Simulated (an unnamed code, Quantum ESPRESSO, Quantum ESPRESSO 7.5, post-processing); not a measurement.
**Ir chain with one C atom in line: ballistic transmission**

Wanted: the transmission near the Fermi level and the conductance of this junction: Ir chain with one C atom in line.

Method: plane-wave DFT, PBE, GBRV ultrasoft pseudopotentials (cross-check by the unnamed code with PAW datasets), in Quantum ESPRESSO 7.5.

This is a report of a sequence of runs, with most program output left out.

**1. The starting structure**

The cell holds 15 atoms: 14 Ir and 1 C. Its edges and angles: a = 7.500 Å, b = 7.500 Å, c = 33.417 Å, α = 90.0°, β = 90.0°, γ = 90.0°. Regions: left lead, 7 atoms (7 Ir); channel, 1 atom (1 C); right lead, 7 atoms (7 Ir). Vacuum lies along a and b. The structure is stacked along c, and the current runs across the ab planes.

**2. Self-consistent run**

One periodic cell holds a stretch of lead, the junction and more lead; the atoms stay as built.

The input, scf.in:

```
&control
  prefix = 'scf'
  outdir = './out'
  pseudo_dir = './pseudo'
  calculation = 'scf'
  tprnfor = .true.
/
&system
  ibrav = 0
  nat = 15
  ntyp = 2
  ecutwfc = 34
  ecutrho = 170
  occupations = 'smearing'
  smearing = 'mv'
  degauss = 0.01
/
&electrons
  conv_thr = 1e-07
  mixing_beta = 0.25
  electron_maxstep = 120
  mixing_mode = 'local-TF'
/
ATOMIC_SPECIES
  Ir  192.2170  ir_pbe_v1.2.uspp.F.UPF
  C   12.0110  c_pbe_v1.2.uspp.F.UPF
CELL_PARAMETERS angstrom
  7.50000000000000 0.00000000000000 0.00000000000000
  0.00000000000000 7.50000000000000 0.00000000000000
  0.00000000000000 0.00000000000000 33.41699999999999
ATOMIC_POSITIONS crystal
  Ir  0.500000000000 0.500000000000 0.000000000000
  Ir  0.500000000000 0.500000000000 0.068827243619
  Ir  0.500000000000 0.500000000000 0.137654487237
  Ir  0.500000000000 0.500000000000 0.206481730856
  Ir  0.500000000000 0.500000000000 0.275308974474
  Ir  0.500000000000 0.500000000000 0.344136218093
  Ir  0.500000000000 0.500000000000 0.412963461711
  C   0.500000000000 0.500000000000 0.465586378191
  Ir  0.500000000000 0.500000000000 0.518209294670
  Ir  0.500000000000 0.500000000000 0.587036538289
  Ir  0.500000000000 0.500000000000 0.655863781907
  Ir  0.500000000000 0.500000000000 0.724691025526
  Ir  0.500000000000 0.500000000000 0.793518269144
  Ir  0.500000000000 0.500000000000 0.862345512763
  Ir  0.500000000000 0.500000000000 0.931172756381
K_POINTS automatic
  1 1 3 0 0 0
```

Run with:

```console
> OMP_NUM_THREADS=1 mpirun -n 4 pw.x -nk 1 -in scf.in > scf.out
```

Numbers from this step:

- free energy: -34724.7342 eV
- Fermi energy: -2.620 eV

The run needed 36 iterations to bring the estimated error under 1e-07 Ry; the largest force on any atom, held or free, is 1.46 eV/Å.

**3. The open system**

prefixt takes both regions from one run: the lead from 0 to bdl, the scattering region from bdl to bds (units of alat). ikind = 1 puts the same lead on both sides. The program's T_tot counts both spins in a run without spin; the tables below give T per spin.

The input, cond.in:

```
&inputcond
  outdir = './out'
  prefixt = 'scf'
  tran_file = 'cond.dat'
  bdl = 0.6133333333
  bds = 4.4556000000
  ikind = 1
  ewind = 4.0
  epsproj = 1e-05
  nz1 = 7
  energy0 = 2.0
  denergy = -0.1
/
1
  0.00000000 0.00000000 1.00000000
41
```

Run with:

```console
> OMP_NUM_THREADS=1 mpirun -n 4 pwcond.x -in cond.in > cond.out
```

Numbers from this step:

| Quantity | Value |
| --- | --- |
| lead channels at the Fermi level, one spin | 6 |
| transmission at the Fermi level, one spin | 3.290 |
| conductance | 3.290 G₀ |

Per spin. Table of open channels by energy, zero at the Fermi level:

```
energy (eV)  open channels
      -2.00              3
      -1.80              4
      -1.60              4
      -1.40              6
      -1.20              6
      -1.00              6
      -0.90              6
      -0.70              6
      -0.50              6
      -0.30              6
      -0.10              6
       0.00              6
       0.10              4
       0.30              4
       0.50              4
       0.70              4
       0.90              4
       1.00              3
       1.20              3
       1.40              3
       1.60              3
       1.80              3
       2.00              3
```

Per spin. Transmission against energy, zero at the Fermi level:

```
energy (eV)  transmission
      -2.00          2.21
      -1.80          2.70
      -1.60          2.76
      -1.40          2.79
      -1.20          2.81
      -1.00          2.87
      -0.90          2.89
      -0.70          2.92
      -0.50          2.94
      -0.30          2.99
      -0.10          3.27
       0.00          3.29
       0.10          2.87
       0.30          2.84
       0.50          2.79
       0.70          2.71
       0.90          2.60
       1.00          2.56
       1.20          2.36
       1.40          2.13
       1.60          1.86
       1.80          1.50
       2.00         0.930
```

The run is unpolarised; a magnetic state was not tried, may lie lower and would change T.

At no point does T exceed the number of channels. That doesn't clear the run: at some energies its lead has fewer channels than the second code's.

**4. The open system, with nz1 = 11**

A sensitivity test on the input.

cond.w.in is the input of step 3 with these lines changed:

```diff
@@ -3,3 +3,3 @@
   prefixt = 'scf'
-  tran_file = 'cond.dat'
+  tran_file = 'cond.w.dat'
   bdl = 0.6133333333
@@ -9,3 +9,3 @@
   epsproj = 1e-05
-  nz1 = 7
+  nz1 = 11
   energy0 = 2.0
```

Run with:

```console
> OMP_NUM_THREADS=1 mpirun -n 4 pwcond.x -in cond.w.in > cond.w.out
```

Beside the run it was changed from:

```
                                  quantity  this run  unchanged run  difference
 transmission at the Fermi level, one spin     3.291          3.290      0.0013
lead channels at the Fermi level, one spin         6              6           0
```

Over all energies T moves by up to 0.18, at -2 eV.

The physical values in this table stay within 0.05 %.

**5. Cross-check with the unnamed code**

As a check, the same structure is run in the unnamed code.

Level of this step: plane-wave DFT, PBE, unnamed-code PAW (unnamed code).

The input, input.yaml:

```yaml
crystal:
  lattice:
    - [7.5, 0.0, 0.0]
    - [0.0, 7.5, 0.0]
    - [0.0, 0.0, 33.417]
  atoms:
    - { symbol: Ir, position: [0.5, 0.5, 0.0] }
    - { symbol: Ir, position: [0.5, 0.5, 0.0688272436] }
    - { symbol: Ir, position: [0.5, 0.5, 0.1376544872] }
    - { symbol: Ir, position: [0.5, 0.5, 0.2064817309] }
    - { symbol: Ir, position: [0.5, 0.5, 0.2753089745] }
    - { symbol: Ir, position: [0.5, 0.5, 0.3441362181] }
    - { symbol: Ir, position: [0.5, 0.5, 0.4129634617] }
    - { symbol: C, position: [0.5, 0.5, 0.4655863782] }
    - { symbol: Ir, position: [0.5, 0.5, 0.5182092947] }
    - { symbol: Ir, position: [0.5, 0.5, 0.5870365383] }
    - { symbol: Ir, position: [0.5, 0.5, 0.6558637819] }
    - { symbol: Ir, position: [0.5, 0.5, 0.7246910255] }
    - { symbol: Ir, position: [0.5, 0.5, 0.7935182691] }
    - { symbol: Ir, position: [0.5, 0.5, 0.8623455128] }
    - { symbol: Ir, position: [0.5, 0.5, 0.9311727564] }
kpoints:
  mp_grid: { grid: [1, 1, 4] }
hamiltonian:
  xc: pbe
scf:
  occupations: { method: fermi_dirac, width: 0.1 }
  convergence: { dr2_threshold: 1.0e-08 }
output:
  transmission:
    leads: [[0, 1]]
    e_range: [-2.0, 2.0]
    de: 0.05
    kmesh: [1, 1]
    reduced_basis: true
  write_potential: true
  write_density: true
  volumetric_format: npy
```

Run with:

```console
> dft run input.yaml --threads 4 --pin off --max-ram 8192MiB --backend cpu --events-out ev --progress --plain --runs-dir out
```

Wall time 62 s (4 threads); peak memory 3.6 GiB.

This step gave:

| Item | Value |
| --- | --- |
| free energy | -167290.0896 eV |
| energy at zero smearing | -167289.3320 eV |
| smearing term TS | 1.515 eV |
| Fermi energy | -2.508 eV |
| symmetry operations | 16 |
| transmission at the Fermi level, one spin | 3.034 |
| step of the lead's Hamiltonian over a period | 10.4 meV |

Per spin. Table of transmission by energy, zero at the Fermi level:

energy (eV), transmission and a bar from the least value:
```
   -2.000       2.63 #######################
   -1.800       2.72 ########################
   -1.600       2.78 #########################
   -1.400       2.80 #########################
   -1.200       2.83 #########################
   -1.000       2.87 ##########################
   -0.800       2.91 ###########################
   -0.600       2.94 ###########################
   -0.400       2.98 ############################
   -0.200       3.06 #############################
   -0.100       3.14 ##############################
    0.000       3.03 ############################
    0.200       2.86 ##########################
    0.400       2.82 #########################
    0.600       2.76 ########################
    0.800       2.69 #######################
    1.000       2.58 ######################
    1.200       2.38 ###################
    1.400       2.17 ################
    1.600       1.94 ############
    1.800       1.62 ########
    2.000       1.08
```

Per spin. The open channels by energy, zero at the Fermi level:

```
energy (eV)  open channels
      -2.00              4
      -1.90              4
      -1.80              4
      -1.70              4
      -1.55              4
      -1.45              5
      -1.35              6
      -1.25              6
      -1.15              6
      -1.05              6
      -0.90              6
      -0.80              6
      -0.70              6
      -0.60              6
      -0.50              6
      -0.40              6
      -0.25              6
      -0.15              6
      -0.05              6
       0.00              6
       0.05              4
       0.15              4
       0.25              4
       0.40              4
       0.50              4
       0.60              4
       0.70              4
       0.80              4
       0.90              4
       1.05              3
       1.15              3
       1.25              3
       1.35              3
       1.45              3
       1.55              3
       1.70              3
       1.80              3
       1.90              3
       2.00              3
```

The unnamed code finds T = 3.03 against pwcond's 3.29.

**6. All levels side by side**

All levels:

```
                   step  T at the Fermi level (per spin)  conductance (G0)  r.m.s. T(E) from the first  CPU time of the step (s)  peak memory (GiB)
                unnamed                            3.034                 -                           0                     232.8              3.619
                 pwcond                             3.29              3.29                     0.09277                         -                  -
pwcond, changed setting                            3.291             3.291                     0.07645                         -                  -
```

Per spin. Table of transmission by energy, zero at the Fermi level:

```
energy (eV)  unnamed  pwcond  pwcond, changed setting
      -2.00    2.63    2.21                     2.39
      -1.90    2.69    2.66                     2.66
      -1.80    2.72    2.70                     2.70
      -1.70    2.76    2.73                     2.73
      -1.60    2.78    2.76                     2.76
      -1.50    2.79    2.77                     2.78
      -1.40    2.80    2.79                     2.79
      -1.20    2.83    2.81                     2.81
      -1.10    2.85    2.84                     2.84
      -1.00    2.87    2.87                     2.87
      -0.90    2.89    2.89                     2.89
      -0.80    2.91    2.91                     2.91
      -0.70    2.93    2.92                     2.92
      -0.60    2.94    2.94                     2.94
      -0.50    2.96    2.94                     2.94
      -0.40    2.98    2.97                     2.97
      -0.30    3.01    2.99                     2.99
      -0.20    3.06    3.05                     3.04
      -0.10    3.14    3.27                     3.27
       0.00    3.03    3.29                     3.29
       0.10    2.87    2.87                     2.87
       0.20    2.86    2.86                     2.86
       0.30    2.84    2.84                     2.84
       0.40    2.82    2.82                     2.82
       0.50    2.79    2.79                     2.79
       0.60    2.76    2.75                     2.75
       0.70    2.73    2.71                     2.71
       0.80    2.69    2.66                     2.66
       0.90    2.64    2.60                     2.60
       1.00    2.58    2.56                     2.56
       1.10    2.48    2.46                     2.46
       1.20    2.38    2.36                     2.35
       1.40    2.17    2.13                     2.13
       1.50    2.06    2.00                     2.00
       1.60    1.94    1.86                     1.86
       1.70    1.80    1.70                     1.70
       1.80    1.62    1.50                     1.49
       1.90    1.40    1.25                     1.24
       2.00    1.08   0.930                    0.926
```

**7. Worked from the printed numbers**

G = 3.29 × 77.48 µS = 255 µS a cell, a resistance of 3.92 kΩ.

**8. Outcome**

| Item | Value |
| --- | --- |
| conductance from T at the Fermi level, a cell (G₀ = 2e²/h) | 3.29 G₀ |
| lead channels per spin | 6.00 |
| the same conductance by the unnamed code | 3.03 G₀ |

**Reading.** The junction conducts 3.29 G₀ a cell at the Fermi level (PBE, GBRV ultrasoft). At the Fermi level the junction passes 55 % of what the leads offer. At the Fermi level pwcond and the unnamed code differ by 8.4 %. Over -2 to 2 eV, T lies between 0.93 and 3.3 per spin. A band edge of the second code's lead lies within 0.06 eV of the Fermi level, so the channel count there hangs on small shifts and on temperature. pwcond's lead, cut out of the junction cell, has fewer channels than the unnamed code's near -2 eV, so its T is in doubt there. The geometry is as built, not relaxed, and the leads are short. The chain ran without spin polarisation; chains of d metals can be magnetic. Spin-orbit coupling is left out; depending on the atoms that carry the levels of interest, it can split and shift them by tenths of an eV to an eV or more.

[Logs are printed without paths, hosts, clocks, repeated set-up lines and the standing remarks that a program may print on its own settings, such as how far it seeks lower states.]

[Hosts, paths, dates, database ids (printed as entryN), source tags and the programs' standing remarks are cut or masked in the printed files.]

[Maps of the electrostatic potential energy from the unnamed code leave out the sawtooth potential of an applied field or a dipole correction, so their vacuum need not be flat; planar profiles and work functions include it.]
